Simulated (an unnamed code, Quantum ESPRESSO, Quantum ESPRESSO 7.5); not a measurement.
# Complex bands of CaTiO3, cubic perovskite type, lattice constant set to 3.831 Å

Wanted: the complex band structure of CaTiO3, cubic perovskite type, lattice constant set to 3.831 Å, as for a tunnel barrier.

Program: Quantum ESPRESSO 7.5. Level of theory: plane-wave DFT, LDA, PseudoDojo norm-conserving pseudopotentials (cross-check by the unnamed code with PAW datasets). Results are calculated unless marked as measured.

Report form: the programs' logs are mostly left out.

## Step 1: The starting structure

Symmetry: Pm-3m, No. 221, cubic system. Conventional cell: a = 3.831 Å, b = 3.831 Å, c = 3.831 Å, α = 90.00°, β = 90.00°, γ = 90.00°. Nearest to Ca lie 12 O at 2.71 Å. O has 2 Ti at 1.92 Å and 4 Ca at 2.71 Å nearest. Nearest to Ti lie 6 O at 1.92 Å. Farther neighbours and most contacts between anions are not listed.

## Step 2: Self-consistent run

pwcond needs a cell whose third axis lies along the current and stands perpendicular to the other two.

File scf.in:

```
&control
  prefix = 'scf'
  outdir = './out'
  pseudo_dir = './pseudo'
  calculation = 'scf'
  tprnfor = .true.
/
&system
  ibrav = 0
  nat = 5
  ntyp = 3
  ecutwfc = 76
  ecutrho = 304
  occupations = 'fixed'
  nbnd = 24
/
&electrons
  conv_thr = 1e-09
  mixing_beta = 0.6
  electron_maxstep = 120
/
ATOMIC_SPECIES
  Ca  40.0780  Ca.dojo-sr-lda-0.4.1-standard.upf
  O   15.9990  O.dojo-sr-lda-0.4.1-standard.upf
  Ti  47.8670  Ti.dojo-sr-lda-0.4.1-standard.upf
CELL_PARAMETERS angstrom
  3.83100000000000 0.00000000000000 0.00000000000000
  0.00000000000000 3.83100000000000 0.00000000000000
  0.00000000000000 0.00000000000000 3.83100000000000
ATOMIC_POSITIONS crystal
  Ca  0.000000000000 0.000000000000 0.000000000000
  O   0.500000000000 0.500000000000 0.000000000000
  Ti  0.500000000000 0.500000000000 0.500000000000
  O   0.500000000000 0.000000000000 0.500000000000
  O   0.000000000000 0.500000000000 0.500000000000
K_POINTS automatic
  6 6 6 0 0 0
```

On the command line:

```sh
> OMP_NUM_THREADS=1 mpirun -n 2 pw.x -nk 2 -in scf.in > scf.out
```

It took 13 s on 2 MPI ranks of Intel Xeon 6975P-C (Granite Rapids), shared host; peak memory 0.19 GiB; 26 s of CPU time.

Read from the output:

* free energy: -4024.5392 eV
* valence top, on the run's zero: 9.342 eV
* conduction bottom, on the run's zero: 11.22 eV
* gap by band count: 1.873 eV

The program's own clock; routines nest. Time by routine:

```
     routine  wall time (s)  calls
       PWSCF          12.74      1
   electrons           11.9      1
     c_bands          10.39     13
     cegterg           8.98    130
       h_psi           7.56    721
        fftw           6.45  20636
    vloc_psi           6.33    721
    sum_band           1.39     13
      calbec           0.69    761
    init_run           0.68      1
h_psi:calbec           0.63    721
  add_vuspsi           0.55    721
     wfcinit           0.41      1
   init_us_2           0.32    280
```

The run needed 13 iterations to bring the estimated error under 1e-09 Ry.

## Step 3: Complex bands with pwcond.x

ikind = 0 solves one period of the crystal for all kz, real and complex, at each energy and k across. ewind and epsproj trim the two-dimensional plane-wave basis; nz1 sets the subslabs.

File cbs.in:

```
&inputcond
  outdir = './out'
  prefixl = 'scf'
  band_file = 'cbs'
  ikind = 0
  ewind = 4.0
  epsproj = 1e-05
  nz1 = 7
  energy0 = 4.93
  denergy = -0.17
/
4
  0.00000000 0.00000000 1.00000000
  0.50000000 0.00000000 1.00000000
  0.50000000 0.50000000 1.00000000
  0.25000000 0.00000000 1.00000000
42
```

On the command line:

```sh
> OMP_NUM_THREADS=1 mpirun -n 2 pwcond.x -in cbs.in > cbs.out
```

The job ended after 2.6 min (2 MPI ranks; peak memory 0.15 GiB; 5.2 min of CPU time).

Numbers from this step:

| Item | Value |
| --- | --- |
| peak of the smallest κ at the zone centre | 0.247 Å⁻¹ |
| energy of the peak at the zone centre | 0.85 eV |
| peak of the smallest κ at (1/2, 0) | 0.283 Å⁻¹ |
| peak of the smallest κ at (1/2, 1/2) | 0.35 Å⁻¹ |
| peak of the smallest κ at (1/4, 0) | 0.269 Å⁻¹ |

K across = (0, 0) in the cell's reciprocal vectors; values within 0.0025 1/Å of each other count once, columns are sorted by size at each energy, a dash where no further value was kept. Table of Im kz of the slowest decaying states by energy, zero at the highest filled level of the SCF mesh:

```
energy (eV)  decay 1 (Å⁻¹)  decay 2 (Å⁻¹)  decay 3 (Å⁻¹)
      -2.04          0.426           1.03           1.24
      -1.70          0.468           1.01           1.22
      -1.36          0.499          0.986           1.18
      -1.02           0.14          0.225          0.522
      -0.68          0.257          0.333          0.511
      -0.34          0.079          0.394          0.404
       0.00          0.162           0.22          0.432
       0.34          0.207          0.253          0.458
       0.68          0.236          0.254          0.474
       1.02          0.236          0.257          0.483
       1.36          0.199          0.271          0.485
       1.53          0.169          0.276          0.484
       1.87          0.036          0.283          0.478
       2.21          0.285          0.467          0.523
       2.55          0.283          0.395          0.451
       2.89          0.277          0.428          0.484
       3.23          0.266          0.398          0.458
       3.57          0.248          0.357          0.427
       3.91          0.222          0.301          0.377
       4.25          0.162          0.176          0.213
       4.59           0.18          0.264          0.289
       4.93          0.061          0.209          0.329
```

K across = (0, 0) in the cell's reciprocal vectors. The Re kz of states that move upwards by energy, zero at the highest filled level of the SCF mesh:

```
energy (eV)  channel 1 (Å⁻¹)  channel 2 (Å⁻¹)  channel 3 (Å⁻¹)  channel 4 (Å⁻¹)
      -2.04           -0.675           -0.454           -0.454           -0.440
      -1.70           -0.408           -0.363           -0.325           -0.325
      -1.53           -0.327           -0.304           -0.258           -0.258
      -1.19           -0.256          -0.0732          -0.0732                -
      -0.85           -0.180                -                -                -
      -0.68           -0.135                -                -                -
      -0.34           -0.231           -0.231                -                -
      -0.17                -                -                -                -
       0.00                -                -                -                -
       0.17                -                -                -                -
       0.51                -                -                -                -
       0.68                -                -                -                -
       1.02                -                -                -                -
       1.36                -                -                -                -
       1.53                -                -                -                -
       1.87                -                -                -                -
       2.21            0.184            0.184            0.380                -
       2.38            0.233            0.233                -                -
       2.72            0.322            0.322                -                -
       3.06            0.406            0.406                -                -
       3.23            0.449            0.449                -                -
       3.57            0.544            0.544                -                -
       3.74            0.600            0.600                -                -
       4.08                -                -                -                -
       4.42                -                -                -                -
       4.59           0.0989            0.124                -                -
       4.93           0.0982            0.287                -                -
```

K across = (1/2, 0) in the cell's reciprocal vectors; values within 0.0025 1/Å of each other count once, columns are sorted by size at each energy, a dash where no further value was kept. Im kz of the slowest decaying states against energy, zero at the highest filled level of the SCF mesh:

```
energy (eV)  decay 1 (Å⁻¹)  decay 2 (Å⁻¹)  decay 3 (Å⁻¹)
      -2.04          0.032          0.142          0.499
      -1.87          0.036          0.407          0.552
      -1.70          0.263          0.294          0.593
      -1.53          0.396          0.626           1.07
      -1.36          0.464          0.652           1.04
      -1.02          0.558          0.693          0.998
      -0.85          0.592          0.708          0.973
      -0.68          0.072          0.621          0.721
      -0.51          0.137          0.644          0.732
      -0.34          0.175          0.199          0.664
      -0.17          0.202          0.235          0.677
       0.00          0.162          0.224          0.258
       0.17          0.241          0.274          0.294
       0.34          0.256          0.283          0.415
       0.68          0.279          0.287          0.553
       0.85          0.283          0.287          0.561
       1.02          0.274          0.295          0.566
       1.19          0.262            0.3          0.568
       1.36          0.245          0.305          0.568
       1.53          0.223          0.309          0.566
       1.70          0.193          0.312          0.563
       1.87          0.151          0.313          0.557
       2.04           0.08          0.314           0.55
       2.21          0.314          0.542          0.749
       2.55          0.311          0.518          0.736
       2.72          0.308          0.504          0.729
       2.89          0.304          0.486          0.722
       3.06          0.298          0.466          0.714
       3.23          0.292          0.442          0.706
       3.40          0.284          0.413          0.698
       3.57          0.275          0.376          0.691
       3.74          0.264          0.327          0.689
       3.91          0.248          0.711          0.815
       4.25          0.166          0.214          0.227
       4.42          0.188          0.228          0.341
       4.59          0.154          0.178          0.274
       4.76          0.101          0.256          0.311
       4.93          0.305          0.342          0.371
```

K across = (1/2, 1/2) in the cell's reciprocal vectors; values within 0.0025 1/Å of each other count once, columns are sorted by size at each energy, a dash where no further value was kept. Im kz of the slowest decaying states against energy, zero at the highest filled level of the SCF mesh:

```
energy (eV)  decay 1 (Å⁻¹)  decay 2 (Å⁻¹)  decay 3 (Å⁻¹)
      -2.04          0.029          0.702            1.1
      -1.70          0.033          0.722           1.11
      -1.36          0.156          0.739           1.11
      -1.02          0.212          0.753           1.10
      -0.68           0.25          0.763          0.998
      -0.34          0.278          0.772          0.866
       0.00            0.3          0.655          0.778
       0.34          0.254          0.317          0.782
       0.68          0.329          0.357          0.619
       1.02          0.339          0.432           0.77
       1.36          0.346          0.493          0.784
       1.53          0.348          0.519          0.783
       1.87           0.35          0.564           0.78
       2.21           0.35            0.6          0.775
       2.55          0.348          0.627          0.769
       2.89          0.343          0.642          0.761
       3.23          0.335          0.647          0.752
       3.57          0.324           0.57          0.643
       3.91          0.306           0.31          0.631
       4.25          0.292          0.538          0.613
       4.59          0.268           0.32          0.593
       4.93          0.166          0.238          0.576
```

K across = (1/4, 0) in the cell's reciprocal vectors; values within 0.0025 1/Å of each other count once, columns are sorted by size at each energy, a dash where no further value was kept. Table of Im kz of the slowest decaying states by energy, zero at the highest filled level of the SCF mesh:

```
energy (eV)  decay 1 (Å⁻¹)  decay 2 (Å⁻¹)  decay 3 (Å⁻¹)
      -2.04          0.339           0.79          0.947
      -1.70          0.037          0.075          0.218
      -1.36          0.418          0.507          0.555
      -1.02          0.521          0.562           0.66
      -0.68          0.216          0.654          0.715
      -0.34          0.153          0.165          0.375
       0.00          0.209          0.242          0.425
       0.34          0.245          0.268           0.45
       0.68          0.269          0.461          0.781
       1.02          0.256          0.287          0.462
       1.36          0.223          0.299          0.455
       1.53          0.197          0.303          0.448
       1.87          0.106          0.309          0.428
       2.21          0.312          0.398          0.734
       2.55          0.313           0.35          0.708
       2.89          0.263          0.319          0.658
       3.23          0.115          0.256          0.357
       3.57          0.257          0.377          0.604
       3.91          0.236          0.374          0.557
       4.25          0.151          0.167            0.2
       4.59          0.136          0.261          0.271
       4.93          0.234          0.324          0.338
```

The program's own clock; routines nest. Time by routine:

```
     routine  wall time (s)  calls
      PWCOND          154.4      1
scatter_forw          108.8    168
      compbs          43.14    168
    compbs_2           40.5    168
       local           2.14      4
        init           0.28      1
       poten           0.06      1
```

At one point across a stray real state inside the gap, an artefact of the basis, interrupts the stop band; the peak is read over the whole gap.

## Step 4: Complex band structure, with nz1 = 3

How much does a setting matter? One run is repeated with a change.

cbs.w.in, as its differences from the input of step 3:

```diff
@@ -3,3 +3,3 @@
   prefixl = 'scf'
-  band_file = 'cbs'
+  band_file = 'cbs.w'
   ikind = 0
@@ -7,3 +7,3 @@
   epsproj = 1e-05
-  nz1 = 7
+  nz1 = 3
   energy0 = 4.93
```

On the command line:

```sh
> OMP_NUM_THREADS=1 mpirun -n 2 pwcond.x -in cbs.w.in > cbs.w.out
```

Run time: 2.1 min. Hardware: 2 MPI ranks; peak memory 0.15 GiB; 4.3 min of CPU time.

The changed values were drawn from a wide range, not chosen for quality; the comparison shows what they did here together.

Beside the run it was changed from:

```
                                       quantity  this run  unchanged run  difference
peak of the smallest κ at the zone centre (Å⁻¹)     0.245          0.247     -0.0020
       peak of the smallest κ at (1/2, 0) (Å⁻¹)     0.284          0.283      0.0010
     peak of the smallest κ at (1/2, 1/2) (Å⁻¹)     0.349           0.35     -0.0010
                                  wall time (s)       128            155
```

The physical values in this table move by up to 0.81 %.

## Step 5: Complex bands with pwcond.x, with kind = 1

Another try, with an input changed as a hurried user might.

cbs.bad.in, as its differences from the input of step 3:

```diff
@@ -3,3 +3,3 @@
   prefixl = 'scf'
-  band_file = 'cbs'
+  band_file = 'cbs.bad'
   ikind = 0
@@ -8,2 +8,3 @@
   nz1 = 7
+  kind = 1
   energy0 = 4.93
```

On the command line:

```sh
> OMP_NUM_THREADS=1 mpirun -n 2 pwcond.x -in cbs.bad.in > cbs.bad.out
```

Wall time 0.61 s (2 MPI ranks); peak memory 0.09 GiB.

The program refused the input before any cycle.

A key was misspelt on purpose.

The message: “do_cond (5010): reading inputcond namelist”. The namelist reader stops at a key that the namelist doesn't hold; the line has to be put right or, where the proper key already stands in the input, deleted.

(Continued in part 2 of 2.)

[Logs are printed without paths, hosts, clocks, repeated set-up lines and the standing remarks that a program may print on its own settings, such as how far it seeks lower states.]

[Hosts, paths, dates, database ids (printed as entryN), source tags and the programs' standing remarks are cut or masked in the printed files.]

[Maps of the electrostatic potential energy from the unnamed code leave out the sawtooth potential of an applied field or a dipole correction, so their vacuum need not be flat; planar profiles and work functions include it.]
